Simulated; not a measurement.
**YI3 bilayer (AB) in a perpendicular field**

Aim: how the YI3 bilayer (AB) screens a field along its normal, and what the field does to its bands. A positive field points along +c.

Main program and level: unnamed code; plane-wave DFT, PBE-D3(BJ), built-in PAW, in the first sound run; inputs show where later runs differ.

**1. The starting structure**

The cell holds 16 atoms: 12 I and 4 Y. Cell: a = 8.093 Å, b = 8.093 Å, c = 52.380 Å, α = 90.0°, β = 90.0°, γ = 120.0°. Regions: layer 1: YI3, 8 atoms (6 I and 2 Y); layer 2: YI3, 8 atoms (6 I and 2 Y). Vacuum lies along c.

As a file:

```cif
data_structure
_symmetry_space_group_name_H-M 'P 1'
_symmetry_Int_Tables_number 1
_cell_length_a 8.0925
_cell_length_b 8.0925
_cell_length_c 52.3804
_cell_angle_alpha 90.000
_cell_angle_beta 90.000
_cell_angle_gamma 120.000
_cell_volume 2970.74
loop_
_atom_site_label
_atom_site_type_symbol
_atom_site_fract_x
_atom_site_fract_y
_atom_site_fract_z
_atom_site_occupancy
I1 I 0.64000 0.00000 0.39805 1
I2 I 0.00000 0.64000 0.39805 1
I3 I 0.36000 0.36000 0.39805 1
Y4 Y 0.33333 0.66667 0.43327 1
Y5 Y 0.66667 0.33333 0.43327 1
I6 I 0.36000 0.00000 0.46850 1
I7 I 0.00000 0.36000 0.46850 1
I8 I 0.64000 0.64000 0.46850 1
I9 I 0.30667 0.33333 0.53150 1
I10 I 0.66667 0.97333 0.53150 1
I11 I 0.02667 0.69333 0.53150 1
Y12 Y 0.00000 0.00000 0.56673 1
Y13 Y 0.33333 0.66667 0.56673 1
I14 I 0.02667 0.33333 0.60195 1
I15 I 0.66667 0.69333 0.60195 1
I16 I 0.30667 0.97333 0.60195 1
```

**2. Relaxation**

The starting cell is a guess, so the in-plane lattice and the atoms are relaxed first, with the slab cut off from its images along the normal.

input.yaml

```yaml
crystal:
  lattice:
    - [8.0925, 0.0, 0.0]
    - [-4.04625, 7.0083105801, 0.0]
    - [0.0, 0.0, 52.3803600013]
  atoms:
    - { symbol: I, position: [0.64, 0.0, 0.3980499561] }
    - { symbol: I, position: [0.0, 0.64, 0.3980499561] }
    - { symbol: I, position: [0.36, 0.36, 0.3980499561] }
    - { symbol: "Y", position: [0.3333333333, 0.6666666667, 0.4332747999] }
    - { symbol: "Y", position: [0.6666666667, 0.3333333333, 0.4332747999] }
    - { symbol: I, position: [0.36, 0.0, 0.4684996438] }
    - { symbol: I, position: [0.0, 0.36, 0.4684996438] }
    - { symbol: I, position: [0.64, 0.64, 0.4684996438] }
    - { symbol: I, position: [0.3066666667, 0.3333333333, 0.5315003562] }
    - { symbol: I, position: [0.6666666667, 0.9733333333, 0.5315003562] }
    - { symbol: I, position: [0.0266666667, 0.6933333333, 0.5315003562] }
    - { symbol: "Y", position: [0.0, 0.0, 0.5667252001] }
    - { symbol: "Y", position: [0.3333333333, 0.6666666667, 0.5667252001] }
    - { symbol: I, position: [0.0266666667, 0.3333333333, 0.6019500439] }
    - { symbol: I, position: [0.6666666667, 0.6933333333, 0.6019500439] }
    - { symbol: I, position: [0.3066666667, 0.9733333333, 0.6019500439] }
  periodic: [true, true, false]
kpoints:
  mp_grid: { grid: [6, 6, 1] }
hamiltonian:
  xc: pbe
  dispersion: d3bj
scf:
  occupations: { method: fermi_dirac, width: 0.05 }
  convergence: { dr2_threshold: 1.0e-09 }
relax:
  f_tol: 0.004
  max_steps: 90
  cell: {}
output:
  write_potential: true
  write_density: true
  volumetric_format: npy
```

On the command line:

```
$ dft run input.yaml --threads 4 --pin off --max-ram 12288MiB --backend cpu --events-out ev --progress --plain --runs-dir out
```

Numbers of over 12 decimals in the logs are rounded to 6 here.

Log:

```text
Warning: relax.cell: scf.convergence.dr2_threshold = 1e-9 eV is looser than the 3.74113855917e-10 eV advised for a relaxation that steers and ends on the stress (1e-10 eV for each atom of the cell: 16, times the square of relax.cell.stress_2d_tol = 0.05 N/m over 20.7 Å (the atoms' height at the walk's start and 5 Å past either face), 2.418e-2 GPa, over a crystal's default 0.05). What an SCF threshold leaves in a stress goes as its square root, and in the free energy as the threshold itself, and one threshold admits the most on a small cell: [figures from the program's tests cut] Set scf.convergence.dr2_threshold to 3.74113855917e-10 eV or tighter. [rest of the remark cut]
Engine: dft, x86_64-unknown-linux-gnu
Pseudopotentials: kind: paw
Pseudopotential: I, paw, valence charge 17, recommended cutoff 420 eV (normal), I.paw
Pseudopotential: Y, paw, valence charge 11, recommended cutoff 420 eV (normal), Y.paw
Functional definition: PBE
  parameter kappa = 0.804
  parameter beta = 0.066725
  exchange = pbe_x(kappa = kappa, mu = beta*pi^2/3)
  correlation = pbe_c(beta = beta)
Crystal: 16 atoms, lattice volume = 2970.739 Å³
Basis set: ecut = 420 eV, 58249 PW (Γ), exchange–correlation on 120×120×720 points (8 copies of the dense FFT grid, shifted against one another)
Bands: 149, of which v1, the nominal top of the filled ones, is band 124 counted from 1 (123 counted from 0)
Symmetry: 6 space group operations
Space group: P-3 (ITA 147), of the structure as read, at distance tolerance 1.4e-4 Å
k-points: 8 of 36
Non-local potential: I, projectors of the file, l = 0: 2, l = 1: 2, l = 2: 2, l = 3: 2
Non-local potential: Y, projectors of the file, l = 0: 3, l = 1: 2, l = 2: 2, l = 3: 1
PAW form: soft (Blöchl's): semilocal exchange-correlation on the pseudo side does not see the compensation charge
PAW one-centre angular grid: I, 590 points (default); XC on 64 Gauss nodes
PAW one-centre angular grid: Y, 590 points (default); XC on 64 Gauss nodes
Initial density: superposition of atomic densities (neutral atoms: chi_scale 0, normalization atom), corrected by the library's trained network
Initial wavefunctions: pseudopotential atomic-orbital guess
Functional: x = pbe(κ = 0.804, μ = 0.219515), c = pbe(β = 0.066725)
SCF iter   1: F=—  HF=-105574.967862 eV  |F-HF|=—  |Δ(HF+E_count)|=         —  Δρ=5.15e-4  dr2=1.95e-2  ethr=1.77e-3  ⟨swp⟩=10.2  Hψ=5875  notcnv=0  defer=5
preconditioner: auto → Resta (q_TF=auto, 1.804 Å⁻¹)  ε∞=1.8  [insulator: Δε(μ)=2.915 eV  Ē_g=7.617 eV  σ=0.050 eV  W_gap=1.00  n_scr=300 (ndim 8)  ℏωp=6.7 eV  f_vac=0.732  D(μ)=0.00/eV (n_scr^D=0)  ε∞_Penn≈1.8  vacuum switching on, ρ_ref=4.2e-3 e/Å³]
SCF iter   2: F=—  HF=-105574.956772 eV  |F-HF|=—  |Δ(HF+E_count)|=   1.11e-2  Δρ=2.64e-4  dr2=3.60e-3  ethr=7.87e-6  ⟨swp⟩=4.0  Hψ=2743  notcnv=0  defer=61
SCF iter   3: F=—  HF=-105574.957503 eV  |F-HF|=—  |Δ(HF+E_count)|=   7.31e-4  Δρ=1.49e-4  dr2=4.13e-4  ethr=1.45e-6  ⟨swp⟩=3.0  Hψ=1625  notcnv=0  defer=61
SCF iter   4: F=—  HF=-105574.959147 eV  |F-HF|=—  |Δ(HF+E_count)|=   1.64e-3  Δρ=5.06e-5  dr2=1.97e-4  ethr=1.67e-7  ⟨swp⟩=3.0  Hψ=2322  notcnv=0  defer=61
SCF iter   5: F=—  HF=-105574.959233 eV  |F-HF|=—  |Δ(HF+E_count)|=   8.56e-5  Δρ=2.09e-5  dr2=9.01e-6  ethr=7.94e-8  ⟨swp⟩=2.4  Hψ=1420  notcnv=0  defer=61
SCF iter   6: F=—  HF=-105574.959576 eV  |F-HF|=—  |Δ(HF+E_count)|=   3.44e-4  Δρ=8.19e-6  dr2=6.26e-6  ethr=3.63e-9  ⟨swp⟩=3.0  Hψ=2394  notcnv=0  defer=61
SCF iter   7: F=—  HF=-105574.959576 eV  |F-HF|=—  |Δ(HF+E_count)|=   4.30e-7  Δρ=5.01e-6  dr2=5.69e-7  ethr=2.53e-9  ⟨swp⟩=2.9  Hψ=1377  notcnv=0  defer=61
SCF iter   8: F=—  HF=-105574.959577 eV  |F-HF|=—  |Δ(HF+E_count)|=   8.41e-7  Δρ=6.72e-7  dr2=1.50e-8  ethr=2.29e-10  ⟨swp⟩=3.0  Hψ=2235  notcnv=0  defer=61
SCF iter   9: F=—  HF=-105574.959577 eV  |F-HF|=—  |Δ(HF+E_count)|=   2.42e-8  Δρ=2.91e-7  dr2=1.64e-9  ethr=6.03e-12  ⟨swp⟩=3.0  Hψ=2322  notcnv=0  defer=61
SCF iter  10: F=-105574.959577 eV  HF=-105574.959577 eV  |F-HF|=5.24e-10  |Δ(HF+E_count)|=   4.77e-9  Δρ=5.46e-8  dr2=2.22e-10  ethr=1.00e-12  ⟨swp⟩=9.8  Hψ=6734  notcnv=0
SCF 1 converged in 10 iterations: F = -105574.959577 eV  dr2 = 2.22e-10
  greatest PAW one-centre occupation: 0.999 electrons in one spin orbital (limit 2), on the I atom at site 9 (counted from 0), in its partial waves of l = 2
relax step   1: F+E_penalty+E_count = -105574.95957654 eV  Δ(F+E_penalty+E_count) = +0.000e0 eV  max|allowed force component| = 6.767e-1 eV/Å  Δτ_max = 0.0000 Å  P = -5.045 N/m  Ω = 2970.739 Å³  fix = [c, alpha, beta]  reactions: c -0.000 N/m  (10 SCF iters, accepted)
Crystal: 16 atoms, lattice volume = 2826.063 Å³
Basis set: ecut = 420 eV, 55261 PW (Γ), exchange–correlation on 120×120×720 points (8 copies of the dense FFT grid, shifted against one another)
Initial density: handed on by an earlier stage of this run
Initial wavefunctions: those handed on with the density
iter 1 solved again at ethr=4.80e-4 eV; its pass at ethr=3.10e-3 eV (dr2=1.19e0 eV) is discarded
SCF iter   1: F=—  HF=-105576.424847 eV  |F-HF|=—  |Δ(HF+E_count)|=         —  Δρ=3.65e-3  dr2=1.25e0  ethr=4.80e-4  ⟨swp⟩=6.9  Hψ=6437  notcnv=0  defer=1
preconditioner: auto → Resta (q_TF=auto, 1.819 Å⁻¹)  ε∞=1.7  [insulator: Δε(μ)=2.892 eV  Ē_g=7.973 eV  σ=0.050 eV  W_gap=1.00  n_scr=282 (ndim 8)  ℏωp=6.8 eV  f_vac=0.734  D(μ)=0.00/eV (n_scr^D=0)  ε∞_Penn≈1.7  vacuum switching on, ρ_ref=4.6e-3 e/Å³]
SCF iter   2: F=—  HF=-105576.187915 eV  |F-HF|=—  |Δ(HF+E_count)|=   2.37e-1  Δρ=1.46e-3  dr2=1.63e-1  ethr=4.80e-4  ⟨swp⟩=7.0  Hψ=3015  notcnv=0  defer=32
SCF iter   3: F=—  HF=-105576.148026 eV  |F-HF|=—  |Δ(HF+E_count)|=   3.99e-2  Δρ=7.11e-4  dr2=8.61e-3  ethr=6.59e-5  ⟨swp⟩=3.9  Hψ=2027  notcnv=0  defer=154
SCF iter   4: F=—  HF=-105576.148149 eV  |F-HF|=—  |Δ(HF+E_count)|=   1.23e-4  Δρ=1.08e-4  dr2=6.93e-4  ethr=3.47e-6  ⟨swp⟩=2.6  Hψ=1574  notcnv=0  defer=154
SCF iter   5: F=—  HF=-105576.148120 eV  |F-HF|=—  |Δ(HF+E_count)|=   2.93e-5  Δρ=4.28e-5  dr2=2.00e-4  ethr=2.79e-7  ⟨swp⟩=3.0  Hψ=1729  notcnv=0  defer=154
SCF iter   6: F=—  HF=-105576.148109 eV  |F-HF|=—  |Δ(HF+E_count)|=   1.06e-5  Δρ=2.00e-5  dr2=1.52e-5  ethr=8.07e-8  ⟨swp⟩=3.1  Hψ=1522  notcnv=0  defer=154
SCF iter   7: F=—  HF=-105576.148465 eV  |F-HF|=—  |Δ(HF+E_count)|=   3.55e-4  Δρ=5.51e-6  dr2=1.12e-6  ethr=6.13e-9  ⟨swp⟩=3.0  Hψ=1659  notcnv=0  defer=154
SCF iter   8: F=—  HF=-105576.148465 eV  |F-HF|=—  |Δ(HF+E_count)|=   6.98e-7  Δρ=1.57e-6  dr2=1.30e-7  ethr=4.50e-10  ⟨swp⟩=4.0  Hψ=2447  notcnv=0  defer=154
[...]
relax step   6: F+E_penalty+E_count = -105576.57313244 eV  Δ(F+E_penalty+E_count) = -3.002e-4 eV  max|allowed force component| = 1.511e-3 eV/Å  Δτ_max = 0.0075 Å  P = -0.005 N/m  Ω = 2520.894 Å³  energy of the carried Pulay correction = +8.070e-3 eV  fix = [c, alpha, beta]  reactions: c -0.000 N/m  (8 SCF iters, accepted)
Basis set: ecut = 420 eV, 49375 PW (Γ), exchange–correlation on 100×100×720 points (8 copies of the dense FFT grid, shifted against one another)
Initial wavefunctions: pseudopotential atomic-orbital guess (no wavefunctions were taken with the density)
iter 1 solved again at ethr=4.37e-7 eV; its pass at ethr=3.10e-3 eV (dr2=1.08e-3 eV) is discarded
SCF iter   1: F=—  HF=-105576.566141 eV  |F-HF|=—  |Δ(HF+E_count)|=         —  Δρ=4.78e-5  dr2=8.04e-6  ethr=4.37e-7  ⟨swp⟩=7.0  Hψ=10914  notcnv=0
preconditioner: auto → Resta (q_TF=auto, 1.854 Å⁻¹)  ε∞=1.8  [insulator: Δε(μ)=2.787 eV  Ē_g=8.325 eV  σ=0.050 eV  W_gap=1.00  n_scr=270 (ndim 8)  ℏωp=7.2 eV  f_vac=0.729  D(μ)=0.00/eV (n_scr^D=0)  ε∞_Penn≈1.8  vacuum switching on, ρ_ref=5.0e-3 e/Å³]
SCF iter   2: F=—  HF=-105576.565951 eV  |F-HF|=—  |Δ(HF+E_count)|=   1.89e-4  Δρ=2.29e-5  dr2=1.69e-6  ethr=3.24e-9  ⟨swp⟩=3.0  Hψ=2343  notcnv=0
SCF iter   3: F=—  HF=-105576.565956 eV  |F-HF|=—  |Δ(HF+E_count)|=   4.28e-6  Δρ=3.27e-6  dr2=5.20e-8  ethr=6.81e-10  ⟨swp⟩=3.2  Hψ=2866  notcnv=0
SCF iter   4: F=—  HF=-105576.565956 eV  |F-HF|=—  |Δ(HF+E_count)|=   1.19e-7  Δρ=4.88e-7  dr2=4.17e-8  ethr=2.10e-11  ⟨swp⟩=4.0  Hψ=2655  notcnv=0
SCF iter   5: F=—  HF=-105576.565956 eV  |F-HF|=—  |Δ(HF+E_count)|=   5.02e-9  Δρ=1.88e-7  dr2=1.01e-9  ethr=1.68e-11  ⟨swp⟩=2.1  Hψ=1509  notcnv=0
SCF iter   6: F=-105576.565956 eV  HF=-105576.565956 eV  |F-HF|=3.93e-10  |Δ(HF+E_count)|=  1.75e-10  Δρ=3.72e-8  dr2=8.32e-11  ethr=1.00e-12  ⟨swp⟩=20.8  Hψ=8999  notcnv=0
SCF 7 converged in 6 iterations: F = -105576.565956 eV  dr2 = 8.32e-11
  greatest PAW one-centre occupation: 0.999 electrons in one spin orbital (limit 2), on the I atom at site 8 (counted from 0), in its partial waves of l = 2
relax step   7: F+E_penalty+E_count = -105576.56595574 eV  Δ(F+E_penalty+E_count) = +7.177e-3 eV  max|allowed force component| = 1.510e-3 eV/Å  Δτ_max = 0.0000 Å  P = -0.013 N/m  Ω = 2520.894 Å³  fix = [c, alpha, beta]  reactions: c -0.000 N/m  stress off target by 1.33e-2 N/m on what of the cell is left free  SCF on the basis re-selected at this cell (its energy is not comparable with the rows above)  (6 SCF iters)
basis re-selected at this cell: Δ(F+E_penalty+E_count) = +7.177e-3 eV, ΔP = -0.008 N/m vs the last step (what re-selecting the basis moved, of the pressure what is left beyond the Pulay correction that the steps carried, after the strain that the cell walked since its last selection, with what the two solves' SCF thresholds leave and, on support functions, any second-order correction that the steps lacked; it is no measure of the basis error at this ecutwfc). The dense FFT grid was sized anew with the basis: this SCF ran on 50×50×360 points, the steps before it on 60×60×360, so part of this shift can come from that change (see relax.cell in the input reference). [rest of the remark cut]
WARN: The output density's exchange-correlation potential varies sharply where the density is thin. Do not read a vacuum level from v_tot or v_xc, or from such a field of the output density. On a cell that repeats whose density bears no net charge and no dipole along the vacuum's axis use v_es (v_loc + v_h of the components); under efield.dipole_correction with no amplitude use v_es + v_field, which holds any externa [...]
SCF converged after 6 iterations
Free energy (F): -105576.565956 eV
Harris-Foulkes:  -105576.565956 eV  (|F-HF|=3.93e-10)
Internal energy: -105576.565956 eV  (E = F + TS)
E sigma→0 (E₀):  -105576.565956 eV
Fermi energy:    -5.033649 eV
--- Per-component energies (eV) ---
  E_band       = -8038.254309
  E_kinetic    = 3480.038724
  E_local      = -1031269.276411  (includes V_loc(G=0)·N_el)
  E_nonlocal   = -888.009183
  E_hartree    = 514097.724068
  E_xc         = -2229.529919
  E_vxc        = -2338.274081  (∫ρ·V_xc dr)
  E_paw        = -69100.149568  (= ΣΔE_a)
  E_vpaw       = -5218.184922  (= ΣTr[D̂ρ^β])
  E_aug_tail   = -0.000014  (compensation charges beyond the density's cutoff)
  E_ewald      = 480336.676637
  E_disp       = -4.040290  (pairwise vdW)
  E_smearing   = -0.000000  (= −TS)
  E_closure    = -0.000000  (closes the sum)
  Σ components = -105576.565956   (vs F -105576.565956, Δ=0.00e0)
--- Forces (eV/Å), atoms counted from 1 ---
  atom   1  I      0.00094622    -0.00033844    -0.00041224
  atom   2  I     -0.00018001     0.00098867    -0.00041224
  atom   3  I     -0.00076621    -0.00065023    -0.00041224
  atom   4  Y      0.00000000    -0.00000000    -0.00143580
  atom   5  Y      0.00000000     0.00000000     0.00151029
  atom   6  I      0.00021656     0.00080658     0.00090964
  atom   7  I     -0.00080680    -0.00021574     0.00090964
  atom   8  I      0.00059024    -0.00059084     0.00090964
  atom   9  I     -0.00021656    -0.00080658    -0.00090964
  atom  10  I      0.00080680     0.00021574    -0.00090964
  atom  11  I     -0.00059024     0.00059084    -0.00090964
  atom  12  Y     -0.00000000    -0.00000000    -0.00151029
  atom  13  Y      0.00000000     0.00000000     0.00143580
  atom  14  I     -0.00094622     0.00033844     0.00041224
  atom  15  I      0.00018001    -0.00098867     0.00041224
  atom  16  I      0.00076621     0.00065023     0.00041224
  max |Σ_I F_I| component: 2.17e-19 eV/Å
--- 2D stress c σ (N/m, compression-positive) ---
       -0.013274       0.000000      -0.000000
       -0.000000      -0.013274       0.000000
       -0.000000       0.000000      -0.000000
  P = ½ c Tr σ = -0.0133 N/m
--- Band table (eV; the first three rows and the last of 8) ---
  k-point 0: bands = [... 120 lower, -6.4827, -6.4827, -6.4147, -6.4147, -3.1057, -3.0793, -3.0793, -3.0670, ... 21 higher]
  k-point 1: bands = [... 120 lower, -6.6490, -6.5481, -6.5431, -6.4697, -3.2225, -3.1942, -3.1807, -3.1198, ... 21 higher]
  k-point 2: bands = [... 120 lower, -6.7433, -6.6245, -6.5971, -6.5521, -3.4781, -3.4390, -3.3124, -3.2760, ... 21 higher]
  k-point 7: bands = [... 120 lower, -6.7175, -6.6787, -6.6787, -6.6600, -3.5618, -3.5388, -3.5388, -3.5094, ... 21 higher]
  ° read free of the cell's end (the report's vacuum.weakly_bound_levels)
--- Relaxed structure (6 steps of the walk, 6 accepted, 1 SCFs on fresh bases) ---
  F+E_penalty+E_count = -105576.56595574 eV   max|allowed force component| = 1.510e-3 eV/Å   (the final SCF, on the basis selected at the relaxed cell)
  cell:  # Å, volume = 2520.8939 Å³
    - [7.454658, -3.2122460995525507e-18, 0]
    - [-3.727329, 6.455923, 0]
    - [0, 0, 52.3803600013]
  atoms:
    - { symbol: I, position: [0.658546, -0.000338151, 0.400482] }
    - { symbol: I, position: [0.000338151, 0.658884, 0.400482] }
    - { symbol: I, position: [0.341116, 0.341454, 0.400482] }
    - { symbol: Y, position: [0.333333, 0.666667, 0.434177024019] }
    - { symbol: Y, position: [0.666667, 0.333333, 0.434037] }
    - { symbol: I, position: [0.340440, 0.000416172, 0.467589] }
    - { symbol: I, position: [-0.000416172, 0.340024, 0.467589] }
    - { symbol: I, position: [0.659976, 0.659560, 0.467589] }
    - { symbol: I, position: [0.326226, 0.332917, 0.532411] }
    - { symbol: I, position: [0.667083, 0.993309, 0.532411] }
    - { symbol: I, position: [0.00669088, 0.673774, 0.532411] }
    - { symbol: Y, position: [-1.823368187704334e-17, 2.4790886203351415e-17, 0.565963] }
    - { symbol: Y, position: [0.333333, 0.666667, 0.565823] }
    - { symbol: I, position: [0.00812073, 0.333671, 0.599518] }
    - { symbol: I, position: [0.666329, 0.674449, 0.599518] }
    - { symbol: I, position: [0.325551, 0.991879, 0.599518] }
```

Elapsed: 7.2 min, on 4 threads of Intel Xeon Platinum 8259CL at 2.50GHz (Skylake/Cascade Lake), shared host; peak memory 9.2 GiB; 27 min of CPU time.

Relaxation path:

```
step  energy less that of the first step (eV)  largest force component (eV/Å)  volume (Å³)
   1                                   0.0000                          0.6767      2970.74
   2                                  -1.1889                          0.1451      2826.06
   3                                  -1.4681                          0.0938      2677.93
   4                                  -1.6077                          0.0413      2505.79
   5                                  -1.6133                          0.0121      2520.21
   6                                  -1.6136                          0.0015      2520.89
  7*                                  -1.6064                          0.0015      2520.89
```

Relaxation steps marked * repeat the geometry before them on a plane-wave basis chosen anew for their cell, so energy and pressure can jump there.

The run keeps the 6 symmetry operations that it works with, so distortions that break them were not tested.

```
cell as run  before  after  change
      a (Å)   8.093  7.455  -7.9 %
      b (Å)   8.093  7.455  -7.9 %
```

The atoms that moved most (Å, along periodic axes as changes of fractional coordinates times the final cell, across vacuum about the mean position):

```
atom      dx      dy      dz  length
 I14  -0.140   0.002  -0.127   0.189
  I1   0.140  -0.002   0.127   0.189
  I3  -0.072  -0.120   0.127   0.189
 I16   0.072   0.120  -0.127   0.189
  I2  -0.068   0.122   0.127   0.189
 I15   0.068  -0.122  -0.127   0.189
 I10  -0.071   0.129   0.048   0.155
  I7   0.071  -0.129  -0.048   0.155
```

Final coordinates:

```xyz
16
Lattice="7.4547 0.0000 0.0000 -3.7273 6.4559 0.0000 0.0000 0.0000 52.3804" Properties=species:S:1:pos:R:3
I     4.9105   -0.0022   20.9774
I    -2.4534    4.2537   20.9774
I     1.2702    2.2044   20.9774
Y     0.0000    4.3039   22.7423
Y     3.7273    2.1520   22.7350
I     2.5363    0.0027   24.4925
I    -1.2705    2.1952   24.4925
I     2.4615    4.2581   24.4925
I     1.1910    2.1493   27.8879
I     1.2705    6.4127   27.8879
I    -2.4615    4.3498   27.8879
Y     0.0000    0.0000   29.6454
Y     0.0000    4.3039   29.6380
I    -1.1832    2.1542   31.4030
I     2.4534    4.3542   31.4030
I    -1.2702    6.4035   31.4030
```

This step gave:

| Property | Result |
| --- | --- |
| gap on the k-mesh | 2.787 eV |

The lattice constant a goes from 8.093 to 7.455 Å.

(Continued in part 2 of 3.)

[Logs are printed without paths, hosts, clocks, repeated set-up lines and the standing remarks that a program may print on its own settings, such as how far it seeks lower states.]

[Hosts, paths, dates, database ids (printed as entryN), source tags and the programs' standing remarks are cut or masked in the printed files.]

[Maps of the electrostatic potential energy from the program leave out the sawtooth potential of an applied field or a dipole correction, so their vacuum need not be flat; planar profiles and work functions include it.]
